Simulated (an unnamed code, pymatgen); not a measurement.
## Powder pattern of BaBe₃C

Space group Pm-3m (no. 221), a = 4.0470 Å.

```csv
site,atom,x,y,z
1a,Ba,0,0,0
1b,C,1/2,1/2,1/2
3c,Be,1/2,1/2,0
```

A made-up structure: cell and coordinates come from a PBE relaxation of a made-up starting structure.

Predict the lines for neutrons of λ = 2.0775 Å, 5° to 80° (lines of intensity 2 or more), with isotropic B of 0.65 Å² (Ba), 0.84 Å² (C) and 0.97 Å² (Be).

| 2θ (°) | d (Å) | I | hkl |
| --- | --- | --- | --- |
| 29.746 | 4.0470 | 27.4 | 100 |
| 42.568 | 2.8616 | 5.0 | 110 |
| 52.792 | 2.3365 | 67.3 | 111 |
| 61.774 | 2.0235 | 100.0 | 200 |
| 70.051 | 1.8099 | 22.7 | 210 |
| 77.912 | 1.6522 | 3.9 | 211 |

The strongest lines are 200 at 61.77°, 111 at 52.79° and 100 at 29.75°. These are simulated lines (pymatgen; kinematic powder neutron diffraction, constant wavelength, bound coherent scattering lengths of natural elements, Lorentz factor 1/(sin² θ cos θ), nuclear scattering alone).

Intensity goes as |F|² × multiplicity × Lorentz factor, with F = Σ b exp(−B s²) × Σ exp 2πi(hx + ky + lz) over the elements, s = sin θ/λ (b in fm):

| hkl | s (Å⁻¹) | Ba: b·T × phase sum | C: b·T × phase sum | Be: b·T × phase sum | abs F | m | L | I |
| --- | --- | --- | --- | --- | --- | --- | --- | --- |
| 200 | 0.247 | 4.87 × (1.00) | 6.31 × (1.00) | 7.34 × (3.00) | 33.2 | 6 | 4.4 | 100.0 |
| 211 | 0.303 | 4.78 × (1.00) | 6.15 × (1.00) | 7.13 × (-1.00) | 3.8 | 24 | 3.3 | 3.9 |
| 100 | 0.124 | 5.02 × (1.00) | 6.56 × (-1.00) | 7.68 × (-1.00) | 9.2 | 6 | 15.7 | 27.4 |

For 200, |F| is 100 % of what all atoms in phase would give; for 211 it is 12 %.

Wall times of the underlying runs (BaBe3C), all on 4 threads of Arm Neoverse V1, shared host:

| program | run | level | atoms | k-mesh | cutoff | wall time |
| --- | --- | --- | --- | --- | --- | --- |
| pymatgen | neutron powder pattern | – | – | – | – | 1.4 s |
| unnamed code | cell relaxation | PBE | 5 | 6×6×6 | 420 eV | 6 s |

[Logs are printed without paths, hosts, clocks, repeated set-up lines and the standing remarks that a program may print on its own settings, such as how far it seeks lower states.]

[A formula made up here can match a known compound.]
